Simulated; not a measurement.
# Ti(0001) / 1 layer Ag(111) / Ti(0001): conductance against the span of the transmission's k-mesh

Aim: how far does the span of the transmission's k-mesh move the conductance of Ti(0001) / 1 layer Ag(111) / Ti(0001), and what does each rung cost?

Calculated with an electronic-structure code; plane-wave DFT, PBE, PAW files; ballistic transport by layer matching (Landauer), zero bias.

Report form: the programs' logs are mostly left out.

## Step 1: The structure

The cell holds 9 atoms: 8 Ti and 1 Ag. Cell: a = 2.950 Å, b = 2.950 Å, c = 21.076 Å, α = 94.0°, β = 86.0°, γ = 120.0°. It derives from Ti and Ag. Regions: lead, 8 atoms (8 Ti); films, 1 atom (1 Ag). The structure is stacked along c, and the current runs across the ab planes.

## Step 2: Rung 1

This rung of a ladder sets the span of the transmission's k-mesh to 10 Å, coarser than advised. Energies from -0.27 to 0.27 eV in steps of 0.036 eV cover the slope of the Fermi function at 300 K, so the program can form a conductance.

File input.yaml:

```yaml
crystal:
  lattice:
    - [2.95, 0.0, 0.0]
    - [-1.475, 2.5547749412, 0.0]
    - [1.475, -0.8515916471, 21.0072066128]
  atoms:
    - { symbol: Ti, position: [0.3147444744, 0.6852555256, 0.0557665768] }
    - { symbol: Ti, position: [0.6109000899, 0.3890999101, 0.1672997303] }
    - { symbol: Ti, position: [0.2403890387, 0.7596109613, 0.2788328838] }
    - { symbol: Ti, position: [0.5365446542, 0.4634553458, 0.3903660373] }
    - { symbol: Ag, position: [0.8333333333, 0.1666666667, 0.5] }
    - { symbol: Ti, position: [0.4634553458, 0.5365446542, 0.6096339627] }
    - { symbol: Ti, position: [0.7596109613, 0.2403890387, 0.7211671162] }
    - { symbol: Ti, position: [0.3890999101, 0.6109000899, 0.8327002697] }
    - { symbol: Ti, position: [0.6852555256, 0.3147444744, 0.9442334232] }
kpoints:
  mp_grid: { grid: [12, 12, 2] }
hamiltonian:
  xc: pbe
scf:
  occupations: { method: fermi_dirac, width: 0.1 }
output:
  transmission: { leads: [[0, 2]], kmesh: [4, 4], e_range: [-0.27, 0.27], de: 0.036 }
```

Command:

```bash
$ dft run input.yaml --threads 4 --pin off --max-ram 8192MiB --backend cpu --events-out ev --progress --plain --runs-dir out
```

Elapsed: 1.9 min, on 4 threads of Arm Neoverse V2, shared host; peak memory 2.1 GiB; 7.2 min of CPU time.

The run finished; it serves as a test, and its numbers are not taken as the result.

## Step 3: Rung 2

This rung of a ladder sets the span of the transmission's k-mesh to 20 Å, coarser than advised.

Changes to input.yaml since step 2:

```diff
@@ -22,2 +22,2 @@
 output:
-  transmission: { leads: [[0, 2]], kmesh: [4, 4], e_range: [-0.27, 0.27], de: 0.036 }
+  transmission: { leads: [[0, 2]], kmesh: [8, 8], e_range: [-0.27, 0.27], de: 0.036 }
```

Elapsed: 34 s, on 4 threads; peak memory 0.93 GiB; 2.1 min of CPU time.

The run finished; it serves as a test, and its numbers are not taken as the result.

## Step 4: Rung 3

This rung of a ladder sets the span of the transmission's k-mesh to 35 Å.

Changes to input.yaml since step 3:

```diff
@@ -22,2 +22,6 @@
 output:
-  transmission: { leads: [[0, 2]], kmesh: [8, 8], e_range: [-0.27, 0.27], de: 0.036 }
+  transmission:
+    leads: [[0, 2]]
+    kmesh: [14, 14]
+    e_range: [-0.27, 0.27]
+    de: 0.036
```

It took 48 s on 4 threads; peak memory 0.93 GiB; 2.9 min of CPU time.

This step gave:

```
free energy                                                                : -27587.7656 eV
energy at zero smearing                                                    : -27587.5802 eV
Fermi energy                                                               : 13.59 eV
cell area                                                                  : 7.537 Å²
step of the lead's potential                                               : 57.9 meV
ballistic conductance of the lead                                          : 6.58e14 S/m²
estimated errors of the lead's conductance                                 : 0, 31.8, 2.1 % (band edges, k-mesh, distance from neutral)
lead conductance per cell                                                  : 0.6403 G₀
conductance of the junction                                                : 1.48e14 S/m²
junction conductance per cell                                              : 0.1444 G₀
estimated errors of the junction's conductance                             : 2.3, 0, 44.9, 48.6, 3.6 % (energy step, band edges, k-mesh, leads' steps, distance from neutral)
area resistance that the stack adds (contact term taken off, spin by spin) : 5.216 fΩ m²
```

Per spin. The transmission, zone mean by energy, zero at the Fermi level:

```tsv
energy (eV)	transmission, zone mean
-0.270	0.177
-0.234	0.157
-0.198	0.128
-0.162	0.155
-0.126	0.152
-0.090	0.171
-0.054	0.147
-0.018	0.144
0.018	0.146
0.054	0.145
0.090	0.118
0.126	0.117
0.162	0.121
0.198	0.123
0.234	0.179
0.270	0.164
```

The lead's potential steps by 58 meV from period to period, which the log calls too much for a lead. The program estimates the junction's conductance to 45 % from the k-mesh, 3.6 % from the leads' distance from neutral and 49 % from their steps; more lead layers would test the latter.

## Step 5: Rung 4

This rung of a ladder sets the span of the transmission's k-mesh to 60 Å.

Changes to input.yaml since step 4:

```diff
@@ -24,3 +24,3 @@
     leads: [[0, 2]]
-    kmesh: [14, 14]
+    kmesh: [24, 24]
     e_range: [-0.27, 0.27]
```

It took 1.7 min on 4 threads; peak memory 0.93 GiB; 6 min of CPU time.

Numbers from this step:

```yaml
ballistic_conductance_of_the_lead: 6.68e14 S/m²
estimated_errors_of_the_lead_s_conductance: 0, 11.6, 5.4 % (band edges, k-mesh, distance from neutral)
lead_conductance_per_cell: 0.6498 G₀
conductance_of_the_junction: 1.52e14 S/m²
junction_conductance_per_cell: 0.1480 G₀
estimated_errors_of_the_junction_s_conductance: 0.5, 3, 16.2, 41.9, 1.9 % (energy step, band edges, k-mesh, leads' steps, distance from neutral)
area_resistance_that_the_stack_adds_contact_term_taken_off_spin_by_spin: 5.078 fΩ m²
```

The conductance of the junction is 1.5e14 S/m², 2.4 % over the 1.5e14 S/m² of the last finished run, within the error estimates, leads' steps apart, of 45 and 16 %.

## Step 6: Rung 5

This rung of a ladder sets the span of the transmission's k-mesh to 100 Å.

Changes to input.yaml since step 5:

```diff
@@ -24,3 +24,3 @@
     leads: [[0, 2]]
-    kmesh: [24, 24]
+    kmesh: [40, 40]
     e_range: [-0.27, 0.27]
```

It took 3.9 min on 4 threads; peak memory 0.93 GiB.

This step gave:

```yaml
ballistic_conductance_of_the_lead: 6.58e14 S/m²
estimated_errors_of_the_lead_s_conductance: 0, 3.6, 4.9 % (band edges, k-mesh, distance from neutral)
lead_conductance_per_cell: 0.6400 G₀
conductance_of_the_junction: 1.53e14 S/m²
junction_conductance_per_cell: 0.1488 G₀
estimated_errors_of_the_junction_s_conductance: 0.2, 0.1, 5, 47.6, 4.5 % (energy step, band edges, k-mesh, leads' steps, distance from neutral)
area_resistance_that_the_stack_adds_contact_term_taken_off_spin_by_spin: 5.017 fΩ m²
```

Per spin. Table of transmission, zone mean by energy, zero at the Fermi level:

```tsv
energy (eV)	transmission, zone mean
-0.270	0.136
-0.234	0.150
-0.198	0.160
-0.162	0.169
-0.126	0.167
-0.090	0.159
-0.054	0.159
-0.018	0.154
0.018	0.145
0.054	0.140
0.090	0.134
0.126	0.135
0.162	0.134
0.198	0.127
0.234	0.139
0.270	0.169
```

The conductance of the junction is 1.5e14 S/m², 0.59 % over the 1.5e14 S/m² of the last finished run, within the error estimates, leads' steps apart, of 16 and 5 %. The estimate from the leads' steps, 48 %, is larger still.

## Step 7: Rung 6

This rung of a ladder sets the span of the transmission's k-mesh to 150 Å.

Changes to input.yaml since step 6:

```diff
@@ -24,3 +24,3 @@
     leads: [[0, 2]]
-    kmesh: [40, 40]
+    kmesh: [60, 60]
     e_range: [-0.27, 0.27]
```

Elapsed: 7.9 min, on 4 threads; peak memory 0.93 GiB; 27 min of CPU time.

Numbers from this step:

* ballistic conductance of the lead: 6.59e14 S/m²
* estimated errors of the lead's conductance: 0, 1.6, 5.1 % (band edges, k-mesh, distance from neutral)
* lead conductance per cell: 0.6406 G₀
* junction conductance per cell: 0.1485 G₀
* estimated errors of the junction's conductance: 0.3, 0.5, 1.7, 47.7, 3.9 % (energy step, band edges, k-mesh, leads' steps, distance from neutral)
* area resistance that the stack adds (contact term taken off, spin by spin): 5.031 fΩ m²

The conductance of the junction is 1.5e14 S/m², 0.19 % under the 1.5e14 S/m² of the last finished run, within the error estimates, leads' steps apart, of 5 and 3.9 %. The estimate from the leads' steps, 48 %, is larger still.

## Step 8: Cost and result by level

Times are for 4 threads of Arm Neoverse V2, shared host. Results by setting:

```tsv
no.	rung (Å)	conductance of the junction (S/m²)	area resistance that the stack adds (contact term taken off, spin by spin) (fΩ m²)	time	memory (GiB)
1	35	1.48e14	5.216	48 s	0.93
2	60	1.52e14	5.078	1.7 min	0.93
3	100	1.53e14	5.017	3.9 min	0.93
4	150	1.53e14	5.031	7.9 min	0.93
```

The runs together. The transmission, zone mean by energy, zero at the Fermi level:

```tsv
energy (eV)	35	60	100	150
-0.270	0.177	0.150	0.136	0.142
-0.234	0.157	0.152	0.150	0.152
-0.198	0.128	0.178	0.160	0.161
-0.162	0.155	0.173	0.169	0.170
-0.126	0.152	0.171	0.167	0.167
-0.090	0.171	0.156	0.159	0.161
-0.054	0.147	0.147	0.159	0.155
-0.018	0.144	0.149	0.154	0.153
0.018	0.146	0.152	0.145	0.146
0.054	0.145	0.148	0.140	0.140
0.090	0.118	0.137	0.134	0.138
0.126	0.117	0.135	0.135	0.132
0.162	0.121	0.135	0.134	0.132
0.198	0.123	0.131	0.127	0.130
0.234	0.179	0.139	0.139	0.140
0.270	0.164	0.175	0.169	0.166
```

## Step 9: Results

```
conductance, span of the transmission's k-mesh 35  : 0.1485×10¹⁵ S/m²
conductance, span of the transmission's k-mesh 60  : 0.1521×10¹⁵ S/m²
conductance, span of the transmission's k-mesh 100 : 0.153×10¹⁵ S/m²
conductance, span of the transmission's k-mesh 150 : 0.1527×10¹⁵ S/m²
```

**Reading.** Over the ladder the conductance spans 281 %. Distance from the last rung (150, 7.9 min): 10: 74 % in 1.9 min; 20: 1.8 % in 34 s; 35: 2.8 % in 48 s; 60: 0.39 % in 1.7 min; 100: 0.19 % in 3.9 min. From 60 on, every rung lies within 2 % of the last, at 21 % of its time. The area resistance, a difference of two terms and so more sensitive, spans 5.02 to 5.22 fΩ m² over the rungs at advised settings. The last rung is a reference, not a proven limit, and errors from the settings that all rungs share don't show in this ladder. Among the rungs at advised settings, a lead's potential steps by up to 58 meV from period to period, which the log calls too much, so longer leads could move the result. Among the rungs at advised settings, the program's error estimates for the conductances, leads' steps apart, run from 3.9 to 45 %. Among the rungs at advised settings, the program's estimate of the error from the leads' steps alone runs to 49 %. Ag(111) is stretched by 2.1 % in plane to fit Ti(0001).

[Logs are printed without paths, hosts, clocks, repeated set-up lines and the standing remarks that a program may print on its own settings, such as how far it seeks lower states.]

[Hosts, paths, dates, database ids (printed as entryN), source tags and the programs' standing remarks are cut or masked in the printed files.]
